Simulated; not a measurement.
**Photoemission of Ge(111) with Li**

What would XPS and angle-resolved spectra of Ge(111) with Li look like?

Method: DFT, PBE, plane-wave PAW, default files, scalar-relativistic, in the first sound run; inputs show where later runs differ.

### Step 1. Set-up

The cell holds 32 atoms: 4 Li, 24 Ge and 4 H. Cell: a = 8.004 Å, b = 8.004 Å, c = 25.333 Å, α = 90.0°, β = 90.0°, γ = 60.0°. It derives from Ge. How the cell was made: terminated face; group: Li; share of top atoms: 1; rest: H; oxygen in back bonds: 0; lower face: H. Regions: ad, 4 atoms (4 Li); L1, 4 atoms (4 Ge); L2, 4 atoms (4 Ge); L3, 4 atoms (4 Ge); mid, 4 atoms (4 Ge); rest, 12 atoms (8 Ge and 4 H). Vacuum lies along c.

### Step 2. Relaxation

Levels and vacuum steps follow bond lengths, so the atoms are relaxed first. 12 atoms are held to stand for the bulk. A dipole correction cancels the field between unlike faces.

input.yaml reads:

```yaml
crystal:
  lattice:
    - [8.004448763, 0.0, 0.0]
    - [4.0022243815, 6.9320559721, 0.0]
    - [0.0, 0.0, 25.3325556781]
  atoms:
    - { symbol: Li, position: [0.0, 0.0, 0.723675728] }
    - { symbol: Li, position: [0.5, 0.0, 0.723675728] }
    - { symbol: Li, position: [0.0, 0.5, 0.723675728] }
    - { symbol: Li, position: [0.5, 0.5, 0.723675728] }
    - { symbol: Ge, position: [0.0, 0.0, 0.627751731] }
    - { symbol: Ge, position: [0.5, 0.0, 0.627751731] }
    - { symbol: Ge, position: [0.0, 0.5, 0.627751731] }
    - { symbol: Ge, position: [0.5, 0.5, 0.627751731] }
    - { symbol: Ge, position: [0.833333333, 0.333333333, 0.59550269] }
    - { symbol: Ge, position: [0.333333333, 0.333333333, 0.59550269] }
    - { symbol: Ge, position: [0.833333333, 0.833333333, 0.59550269] }
    - { symbol: Ge, position: [0.333333333, 0.833333333, 0.59550269] }
    - { symbol: Ge, position: [0.833333333, 0.333333333, 0.498755566] }
    - { symbol: Ge, position: [0.333333333, 0.333333333, 0.498755566] }
    - { symbol: Ge, position: [0.833333333, 0.833333333, 0.498755566] }
    - { symbol: Ge, position: [0.333333333, 0.833333333, 0.498755566] }
    - { symbol: Ge, position: [0.166666667, 0.166666667, 0.466506525] }
    - { symbol: Ge, position: [0.666666667, 0.166666667, 0.466506525] }
    - { symbol: Ge, position: [0.166666667, 0.666666667, 0.466506525] }
    - { symbol: Ge, position: [0.666666667, 0.666666667, 0.466506525] }
    - { symbol: Ge, position: [0.166666667, 0.166666667, 0.369759402] }
    - { symbol: Ge, position: [0.666666667, 0.166666667, 0.369759402] }
    - { symbol: Ge, position: [0.166666667, 0.666666667, 0.369759402] }
    - { symbol: Ge, position: [0.666666667, 0.666666667, 0.369759402] }
    - { symbol: Ge, position: [0.0, 0.0, 0.337510361] }
    - { symbol: Ge, position: [0.5, 0.0, 0.337510361] }
    - { symbol: Ge, position: [0.0, 0.5, 0.337510361] }
    - { symbol: Ge, position: [0.5, 0.5, 0.337510361] }
    - { symbol: H, position: [0.0, 0.0, 0.276324272] }
    - { symbol: H, position: [0.5, 0.0, 0.276324272] }
    - { symbol: H, position: [0.0, 0.5, 0.276324272] }
    - { symbol: H, position: [0.5, 0.5, 0.276324272] }
kpoints:
  mp_grid: { grid: [3, 3, 1] }
scf:
  occupations: { method: fermi_dirac, width: 0.02 }
  n_extra_bands: 23
hamiltonian:
  xc: pbe
  pseudopotentials: { kind: paw }
output:
  forces: true
  write_potential: true
  volumetric_format: []
efield:
  axis: 3
  dipole_correction: true
relax:
  f_tol: 0.03
  max_steps: 70
  constraints: [{ sites: [20, 21, 22, 23, 24, 25, 26, 27, 28, 29, 30, 31] }]
```

Started as:

```
$ dft run input.yaml --threads 4 --pin off --max-ram 22528MiB --backend cpu --events-out ev --progress --plain --runs-dir out
```

Numbers of over 12 decimals in the logs are rounded to 6 here.

What it wrote:

```text
scf.n_extra_bands = 23 over 176 filled bands (N_el = 352.0): the run solves 199 bands
Engine: dft, aarch64-unknown-linux-gnu
Pseudopotentials: kind: paw
Pseudopotential: Li, paw, valence charge 3, recommended cutoff 420 eV (normal), Li.paw
Pseudopotential: Ge, paw, valence charge 14, recommended cutoff 420 eV (normal), Ge.paw
Pseudopotential: H, paw, valence charge 1, recommended cutoff 420 eV (normal), H.paw
Functional definition: PBE
  parameter kappa = 0.804
  parameter beta = 0.066725
  exchange = pbe_x(kappa = kappa, mu = beta*pi^2/3)
  correlation = pbe_c(beta = beta)
Crystal: 32 atoms, lattice volume = 1405.635 Å³
Basis set: ecut = 420 eV, 27559 PW (Γ), exchange–correlation on 108×108×360 points (8 copies of the dense FFT grid, shifted against one another)
Bands: 199, of which v1, the nominal top of the filled ones, is band 176 counted from 1 (175 counted from 0)
Symmetry: 24 space group operations
Space group: P3m1 (ITA 156), of the structure as read, at distance tolerance 1.1e-4 Å
k-points: 3 of 9 (time reversal used)
Non-local potential: Li, projectors of the file, l = 0: 3, l = 1: 2, l = 2: 1
Non-local potential: Ge, projectors of the file, l = 0: 2, l = 1: 2, l = 2: 3, l = 3: 1
Non-local potential: H, projectors of the file, l = 0: 2, l = 1: 1
PAW form: soft (Blöchl's): semilocal exchange-correlation on the pseudo side does not see the compensation charge
PAW one-centre angular grid: Li, 110 points (default); XC on 64 Gauss nodes
PAW one-centre angular grid: Ge, 590 points (default); XC on 64 Gauss nodes
PAW one-centre angular grid: H, 110 points (default); XC on 64 Gauss nodes
Initial density: superposition of atomic densities (neutral atoms: chi_scale 0, normalization atom), corrected by the library's trained network
Initial wavefunctions: pseudopotential atomic-orbital guess
Functional: x = pbe(κ = 0.804, μ = 0.219515), c = pbe(β = 0.066725)
SCF iter   1: F=—  HF=-103957.347608 eV  |F-HF|=—  |Δ(HF+E_count)|=         —  Δρ=2.62e-3  dr2=1.88e0  ethr=1.77e-3  p=0.723 e·Å  D=9.31e-2 V/Å  ΔV_dip=-2.36 eV  dr2_dipole=7.14e-1  V_vac-E_F(+/−)=2.25/4.60 eV  ⟨swp⟩=6.3  Hψ=2241  notcnv=0  defer=5
efield: sawtooth ramp at fractional position 0.9500 (placed from the atoms, in the widest stretch of the axis that holds none; the zero of the levels goes with the place), width 0.1000; the density the first Hamiltonian is built on has a dipole p = 0.723 e·Å; the dipole correction subtracts the counter field D = 9.31e-2 V/Å, which shifts the + side's vacuum level by -2.36 eV against the − side's; the planar-averaged density in the ramp window peaks in size at 9.8e-5 e/Å³
preconditioner: auto → LDOS  [insulator: Δε(μ)=0.160 eV  Ē_g=20.540 eV  σ=0.020 eV  W_gap=0.86  n_scr=238 (ndim 8)  ℏωp=18.4 eV  f_vac=0.501  D(μ)=9.76/eV (n_scr^D=38)  ε∞_Penn≈1.8  β→1.0]
SCF iter   2: F=—  HF=-103957.209871 eV  |F-HF|=—  |Δ(HF+E_count)|=   1.38e-1  Δρ=1.42e-3  dr2=1.02e-1  ethr=5.35e-4  p=0.635 e·Å  D=8.18e-2 V/Å  ΔV_dip=-2.07 eV  dr2_dipole=6.57e-2  V_vac-E_F(+/−)=2.41/4.48 eV  ⟨swp⟩=2.0  Hψ=725  notcnv=0  defer=45
SCF iter   3: F=—  HF=-103957.210538 eV  |F-HF|=—  |Δ(HF+E_count)|=   6.67e-4  Δρ=8.14e-4  dr2=9.31e-2  ethr=2.90e-5  p=0.581 e·Å  D=7.48e-2 V/Å  ΔV_dip=-1.90 eV  dr2_dipole=2.93e-2  V_vac-E_F(+/−)=2.49/4.39 eV  ⟨swp⟩=3.3  Hψ=1031  notcnv=0  defer=45
SCF iter   4: F=—  HF=-103957.201898 eV  |F-HF|=—  |Δ(HF+E_count)|=   8.64e-3  Δρ=2.88e-4  dr2=9.81e-3  ethr=2.64e-5  p=0.570 e·Å  D=7.34e-2 V/Å  ΔV_dip=-1.86 eV  dr2_dipole=8.85e-3  V_vac-E_F(+/−)=2.55/4.41 eV  ⟨swp⟩=3.0  Hψ=801  notcnv=0  defer=45
SCF iter   5: F=—  HF=-103957.200186 eV  |F-HF|=—  |Δ(HF+E_count)|=   1.71e-3  Δρ=1.49e-4  dr2=9.87e-4  ethr=2.79e-6  p=0.545 e·Å  D=7.01e-2 V/Å  ΔV_dip=-1.78 eV  dr2_dipole=3.50e-4  V_vac-E_F(+/−)=2.61/4.39 eV  ⟨swp⟩=2.0  Hψ=1108  notcnv=0  defer=45
SCF iter   6: F=—  HF=-103957.200092 eV  |F-HF|=—  |Δ(HF+E_count)|=   9.34e-5  Δρ=6.94e-5  dr2=2.12e-4  ethr=2.80e-7  p=0.535 e·Å  D=6.89e-2 V/Å  ΔV_dip=-1.75 eV  dr2_dipole=4.01e-5  V_vac-E_F(+/−)=2.64/4.39 eV  ⟨swp⟩=2.0  Hψ=1062  notcnv=0  defer=45
SCF iter   7: F=—  HF=-103957.200171 eV  |F-HF|=—  |Δ(HF+E_count)|=   7.88e-5  Δρ=2.98e-5  dr2=6.69e-5  ethr=6.01e-8  p=0.529 e·Å  D=6.81e-2 V/Å  ΔV_dip=-1.73 eV  dr2_dipole=2.14e-7  V_vac-E_F(+/−)=2.66/4.39 eV  ⟨swp⟩=2.0  Hψ=1049  notcnv=0  defer=45
SCF iter   8: F=-103957.200180 eV  HF=-103957.200184 eV  |F-HF|=3.72e-6  |Δ(HF+E_count)|=   1.27e-5  Δρ=1.53e-5  dr2=1.34e-5  ethr=6.39e-9  p=0.525 e·Å  D=6.76e-2 V/Å  ΔV_dip=-1.71 eV  dr2_dipole=4.33e-7  V_vac-E_F(+/−)=2.68/4.39 eV  ⟨swp⟩=10.7  Hψ=5180  notcnv=0
WARN: efield: at this solve's end the planar-averaged density reaches 7.43e-5 e/Å³ inside the ramp window [0.9105, 0.0895] (bound 1e-5 e/Å³), and -2.57e-5 e/Å³ on another of its planes; by the running means of the window's planes the mean density over a ramp is at most 7.34e-5 e/Å³, which is held to the bound (the quickstart, § The vacuum guard, A window that rings); the window's nearer edge stands 4.73 Å from this s [...]
SCF 1 converged in 8 iterations: F = -103957.200180 eV  dr2 = 1.34e-5
  greatest PAW one-centre occupation: 1.000 electrons in one spin orbital (limit 2), on the Li atom at site 3 (counted from 0), in its partial waves of l = 0
relax step   1: F+E_penalty+E_count = -103957.20017995 eV  Δ(F+E_penalty+E_count) = +0.000e0 eV  max|allowed force component| = 3.734e-1 eV/Å  Δτ_max = 0.0000 Å  (8 SCF iters, dr2 threshold 2.25e-5 eV, accepted)
Initial density: handed on by an earlier stage of this run
Initial wavefunctions: those handed on with the density
iter 1 solved again at ethr=5.10e-5 eV; its pass at ethr=3.10e-3 eV (dr2=1.80e-1 eV) is discarded
SCF iter   1: F=—  HF=-103957.415467 eV  |F-HF|=—  |Δ(HF+E_count)|=         —  Δρ=3.23e-3  dr2=1.83e-1  ethr=5.10e-5  p=0.525 e·Å  D=6.76e-2 V/Å  ΔV_dip=-1.71 eV  dr2_dipole=1.96e-2  V_vac-E_F(+/−)=2.77/4.49 eV  ⟨swp⟩=2.3  Hψ=2031  notcnv=0  defer=40
efield: sawtooth ramp at fractional position 0.9500 (handed on by an earlier solve), width 0.1000; the density the first Hamiltonian is built on has a dipole p = 0.525 e·Å; the dipole correction subtracts the counter field D = 6.76e-2 V/Å, which shifts the + side's vacuum level by -1.71 eV against the − side's; the planar-averaged density in the ramp window peaks in size at 8.6e-5 e/Å³
preconditioner: auto → LDOS  [insulator: Δε(μ)=0.195 eV  Ē_g=20.550 eV  σ=0.020 eV  W_gap=0.83  n_scr=238 (ndim 8)  ℏωp=18.4 eV  f_vac=0.485  D(μ)=9.28/eV (n_scr^D=38)  ε∞_Penn≈1.8  β→1.0]
[...]
SCF iter   8: F=-103957.431647 eV  HF=-103957.431648 eV  |F-HF|=1.42e-8  |Δ(HF+E_count)|=   4.93e-8  Δρ=8.20e-7  dr2=4.64e-8  ethr=2.84e-11  p=0.547 e·Å  D=7.05e-2 V/Å  ΔV_dip=-1.79 eV  dr2_dipole=1.81e-9  V_vac-E_F(+/−)=2.71/4.50 eV  ⟨swp⟩=8.0  Hψ=3530  notcnv=0
WARN: efield: at this solve's end the planar-averaged density reaches 7.89e-5 e/Å³ inside the ramp window [0.9162, 0.0951] (bound 1e-5 e/Å³), and -2.24e-5 e/Å³ on another of its planes; the window's nearer edge stands 4.58 Å from this solve's nearest atom along the axis. Its work functions, free energy, forces, stress, dipole, levels and responses can be off, and this figure does not tell by how much. A short vacuum, a low `basis.ecutwfc` or `basis.ecutrho_ratio` and negative occupations (`scf.occupations.method`) can put density there. See the manual's quickstart, § The vacuum guard
SCF 4 converged in 8 iterations: F = -103957.431647 eV  dr2 = 4.64e-8
relax step   4: F+E_penalty+E_count = -103957.43164749 eV  Δ(F+E_penalty+E_count) = -1.845e-3 eV  max|allowed force component| = 6.614e-3 eV/Å  Δτ_max = 0.0126 Å  (8 SCF iters, accepted)
NSCF: frozen V_eff on 3 k-points
the band table was solved once a step of the walk had ended and its energy, with any forces and stress, was formed, with the checks that follow a solve (2308 applications of the Hamiltonian). They found nothing against the state; the energy, forces and stress were not computed again (output.eigenvalues in the input reference)
WARN: The output density's exchange-correlation potential varies sharply where the density is thin. Do not read a vacuum level from v_tot or v_xc, or from such a field of the output density. On a cell that repeats whose density bears no net charge and no dipole along the vacuum's axis use v_es (v_loc + v_h of the components); under efield.dipole_correction with no amplitude use v_es + v_field, which holds any externa [...]
SCF converged after 8 iterations
Free energy (F): -103957.431647 eV
Harris-Foulkes:  -103957.431648 eV  (|F-HF|=1.42e-8)
Internal energy: -103957.419262 eV  (E = F + TS)
E sigma→0 (E₀):  -103957.425455 eV
Entropy (-TS):   -0.012385 eV (-0.387 meV/atom)
Fermi energy:    1.298474 eV
Dipole field:    D = 0.070456 V/Å  (p = 0.547303 e·Å, saw-weighted, corrected)
Work function:   Φ+ = 2.7115 eV (in doubt: plateau slope 1.1e-2 eV/Å)   Φ− = 4.4981 eV
Levels:          The Fermi level and band energies are counted from a zero that moves with the ramp; work functions are not
Vacuum region:   at the solve's end the planar-averaged density reaches 7.89e-5 e/Å³ inside the ramp window [0.9162, 0.0951] (bound 1e-5 e/Å³), and -2.24e-5 e/Å³ on another of its planes
--- Per-component energies (eV) ---
  E_band       = -6240.663002
  E_kinetic    = 2800.286436
  E_local      = -357219.058935  (includes V_loc(G=0)·N_el)
  E_nonlocal   = 9915.114670
  E_hartree    = 173725.819123
  E_xc         = -1881.198080
  E_vxc        = -1637.033089  (∫ρ·V_xc dr)
  E_paw        = -48561.252625  (= ΣΔE_a)
  E_vpaw       = -7560.661799  (= ΣTr[D̂ρ^β])
  E_aug_tail   = 0.002715  (compensation charges beyond the density's cutoff)
  E_efield     = 0.019280  (sawtooth field / dipole correction)
  E_vefield    = 8.941270  (∫n·V_field dr)
  E_ewald      = 117262.848153
  E_smearing   = -0.012385  (= −TS)
  E_closure    = -0.000000  (closes the sum)
  Σ components = -103957.431647   (vs F -103957.431647, Δ=0.00e0)
--- Forces (eV/Å), atoms counted from 1 ---
  atom   1  Li    -0.00000000     0.00000000     0.00181219
  atom   2  Li    -0.00000000     0.00000000     0.00181219
  atom   3  Li    -0.00000000     0.00000000     0.00181219
  atom   4  Li    -0.00000000     0.00000000     0.00181219
  atom   5  Ge    -0.00000000    -0.00000000    -0.00175090
  atom   6  Ge     0.00000000    -0.00000000    -0.00175090
  atom   7  Ge    -0.00000000    -0.00000000    -0.00175090
  atom   8  Ge     0.00000000    -0.00000000    -0.00175090
  atom   9  Ge    -0.00000000     0.00000000     0.00661448
  atom  10  Ge     0.00000000     0.00000000     0.00661448
  atom  11  Ge    -0.00000000     0.00000000     0.00661448
  atom  12  Ge    -0.00000000     0.00000000     0.00661448
  atom  13  Ge     0.00000000    -0.00000000    -0.00531873
  atom  14  Ge     0.00000000    -0.00000000    -0.00531873
  atom  15  Ge     0.00000000    -0.00000000    -0.00531873
  atom  16  Ge    -0.00000000    -0.00000000    -0.00531873
  atom  17  Ge     0.00000000     0.00000000     0.00199943
  atom  18  Ge     0.00000000     0.00000000     0.00199943
  atom  19  Ge    -0.00000000     0.00000000     0.00199943
  atom  20  Ge     0.00000000     0.00000000     0.00199943
  atom  21  Ge     0.00000000    -0.00000000     0.01125963
  atom  22  Ge     0.00000000    -0.00000000     0.01125963
  atom  23  Ge    -0.00000000    -0.00000000     0.01125963
  atom  24  Ge     0.00000000    -0.00000000     0.01125963
  atom  25  Ge     0.00000000     0.00000000     0.10299839
  atom  26  Ge    -0.00000000     0.00000000     0.10299839
  atom  27  Ge     0.00000000     0.00000000     0.10299839
  atom  28  Ge    -0.00000000     0.00000000     0.10299839
  atom  29  H     -0.00000000     0.00000000    -0.11773785
  atom  30  H     -0.00000000     0.00000000    -0.11773785
  atom  31  H     -0.00000000     0.00000000    -0.11773785
  atom  32  H     -0.00000000     0.00000000    -0.11773785
  max |Σ_I F_I| component: 4.93e-4 eV/Å
--- Band table (eV) ---
  k-point 0: bands = [... 172 lower, 1.1221, 1.1224, 1.1224, 1.6481, 1.6481, 1.9234, 1.9234, 1.9234, ... 19 higher]
  k-point 1: bands = [... 172 lower, 0.5597, 0.5597, 0.6040, 1.1672, 1.3305, 1.5271, 2.0906, 2.0906, ... 19 higher]
  k-point 2: bands = [... 172 lower, 0.4774, 0.6371, 0.6371, 0.6371, 1.5625, 1.5625, 1.5625, 2.8729, ... 19 higher]
--- Relaxed structure (4 steps of the walk, 4 accepted, 0 SCFs on fresh bases) ---
  F+E_penalty+E_count = -103957.43164749 eV   max|allowed force component| = 6.614e-3 eV/Å
  atoms:
    - { symbol: Li, position: [4.791707584521368e-18, 0, 0.735486] }
    - { symbol: Li, position: [0.5, 0, 0.735486] }
    - { symbol: Li, position: [0.0, 0.5, 0.735486] }
    - { symbol: Li, position: [0.5, 0.5, 0.735486] }
    - { symbol: Ge, position: [3.1317791903958655e-18, 0, 0.635471] }
    - { symbol: Ge, position: [0.5, 0, 0.635471] }
    - { symbol: Ge, position: [0.0, 0.5, 0.635471] }
    - { symbol: Ge, position: [0.5, 0.5, 0.635471] }
    - { symbol: Ge, position: [0.833333, 0.333333, 0.600056] }
    - { symbol: Ge, position: [0.333333, 0.333333, 0.600056] }
    - { symbol: Ge, position: [0.833333, 0.833333, 0.600056] }
    - { symbol: Ge, position: [0.333333, 0.833333, 0.600056] }
    - { symbol: Ge, position: [0.833333, 0.333333, 0.501675] }
    - { symbol: Ge, position: [0.333333, 0.333333, 0.501675] }
    - { symbol: Ge, position: [0.833333, 0.833333, 0.501675] }
    - { symbol: Ge, position: [0.333333, 0.833333, 0.501675] }
    - { symbol: Ge, position: [0.166667, 0.166667, 0.467523] }
    - { symbol: Ge, position: [0.666667, 0.166667, 0.467523] }
    - { symbol: Ge, position: [0.166667, 0.666667, 0.467523] }
    - { symbol: Ge, position: [0.666667, 0.666667, 0.467523] }
    - { symbol: Ge, position: [0.166667, 0.166667, 0.369759402] }
    - { symbol: Ge, position: [0.666667, 0.166667, 0.369759402] }
    - { symbol: Ge, position: [0.166667, 0.666667, 0.369759402] }
    - { symbol: Ge, position: [0.666667, 0.666667, 0.369759402] }
    - { symbol: Ge, position: [0.0, 0.0, 0.337510361] }
    - { symbol: Ge, position: [0.5, 0.0, 0.337510361] }
    - { symbol: Ge, position: [0.0, 0.5, 0.337510361] }
    - { symbol: Ge, position: [0.5, 0.5, 0.337510361] }
    - { symbol: H, position: [0.0, 0.0, 0.276324272] }
    - { symbol: H, position: [0.5, 0.0, 0.276324272] }
    - { symbol: H, position: [0.0, 0.5, 0.276324272] }
    - { symbol: H, position: [0.5, 0.5, 0.276324272] }
```

Elapsed: 2 min, on 4 threads of Arm Neoverse V1, shared host; peak memory 3.9 GiB.

The steps of the relaxation:

| step | energy less that of the first step (eV) | largest force component (eV/Å) |
| --- | --- | --- |
| 1 | 0.0000 | 0.3734 |
| 2 | -0.1994 | 0.0794 |
| 3 | -0.2296 | 0.0696 |
| 4 | -0.2315 | 0.0066 |

Forces are held to the 24 operations that the run works with; a distortion that breaks them can't arise in this run.

The atoms that moved most (Å):

```csv
atom,dx,dy,dz,length
Li1,0.000,0.000,0.299,0.299
Li2,0.000,0.000,0.299,0.299
Li3,0.000,0.000,0.299,0.299
Li4,0.000,0.000,0.299,0.299
Ge5,0.000,0.000,0.196,0.196
Ge6,0.000,0.000,0.196,0.196
Ge7,0.000,0.000,0.196,0.196
Ge8,0.000,0.000,0.196,0.196
```

Final coordinates:

```cif
data_structure
_symmetry_space_group_name_H-M 'P 1'
_symmetry_Int_Tables_number 1
_cell_length_a 8.0044
_cell_length_b 8.0044
_cell_length_c 25.3326
_cell_angle_alpha 90.000
_cell_angle_beta 90.000
_cell_angle_gamma 60.000
_cell_volume 1405.63
loop_
_atom_site_label
_atom_site_type_symbol
_atom_site_fract_x
_atom_site_fract_y
_atom_site_fract_z
_atom_site_occupancy
Li1 Li 0.00000 0.00000 0.73549 1
Li2 Li 0.50000 0.00000 0.73549 1
Li3 Li 0.00000 0.50000 0.73549 1
Li4 Li 0.50000 0.50000 0.73549 1
Ge5 Ge 0.00000 0.00000 0.63547 1
Ge6 Ge 0.50000 0.00000 0.63547 1
Ge7 Ge 0.00000 0.50000 0.63547 1
Ge8 Ge 0.50000 0.50000 0.63547 1
Ge9 Ge 0.83333 0.33333 0.60006 1
Ge10 Ge 0.33333 0.33333 0.60006 1
Ge11 Ge 0.83333 0.83333 0.60006 1
Ge12 Ge 0.33333 0.83333 0.60006 1
Ge13 Ge 0.83333 0.33333 0.50168 1
Ge14 Ge 0.33333 0.33333 0.50168 1
Ge15 Ge 0.83333 0.83333 0.50168 1
Ge16 Ge 0.33333 0.83333 0.50168 1
Ge17 Ge 0.16667 0.16667 0.46752 1
Ge18 Ge 0.66667 0.16667 0.46752 1
Ge19 Ge 0.16667 0.66667 0.46752 1
Ge20 Ge 0.66667 0.66667 0.46752 1
Ge21 Ge 0.16667 0.16667 0.36976 1
Ge22 Ge 0.66667 0.16667 0.36976 1
Ge23 Ge 0.16667 0.66667 0.36976 1
Ge24 Ge 0.66667 0.66667 0.36976 1
Ge25 Ge 0.00000 0.00000 0.33751 1
Ge26 Ge 0.50000 0.00000 0.33751 1
Ge27 Ge 0.00000 0.50000 0.33751 1
Ge28 Ge 0.50000 0.50000 0.33751 1
H29 H 0.00000 0.00000 0.27632 1
H30 H 0.50000 0.00000 0.27632 1
H31 H 0.00000 0.50000 0.27632 1
H32 H 0.50000 0.50000 0.27632 1
```

Numbers from this step:

| Quantity | Value |
| --- | --- |
| free energy | -103957.4316 eV |
| energy at zero smearing | -103957.4255 eV |
| smearing term TS | 0.01239 eV |
| Fermi energy | 1.298 eV |
| symmetry operations | 24 |
| work function, upper face | 2.711 eV |
| work function, lower face | 4.498 eV |

The relaxation ends 7.2 meV an atom lower, with a largest force component of 0.0066 eV/Å on the free atoms.

[end of part 1 of 6]

[Logs are printed without paths, hosts, clocks, repeated set-up lines and the standing remarks that a program may print on its own settings, such as how far it seeks lower states.]

[Hosts, paths, dates, database ids (printed as entryN), source tags and the programs' standing remarks are cut or masked in the printed files.]

[Maps of the electrostatic potential energy from the program leave out the sawtooth potential of an applied field or a dipole correction, so their vacuum need not be flat; work functions include it.]
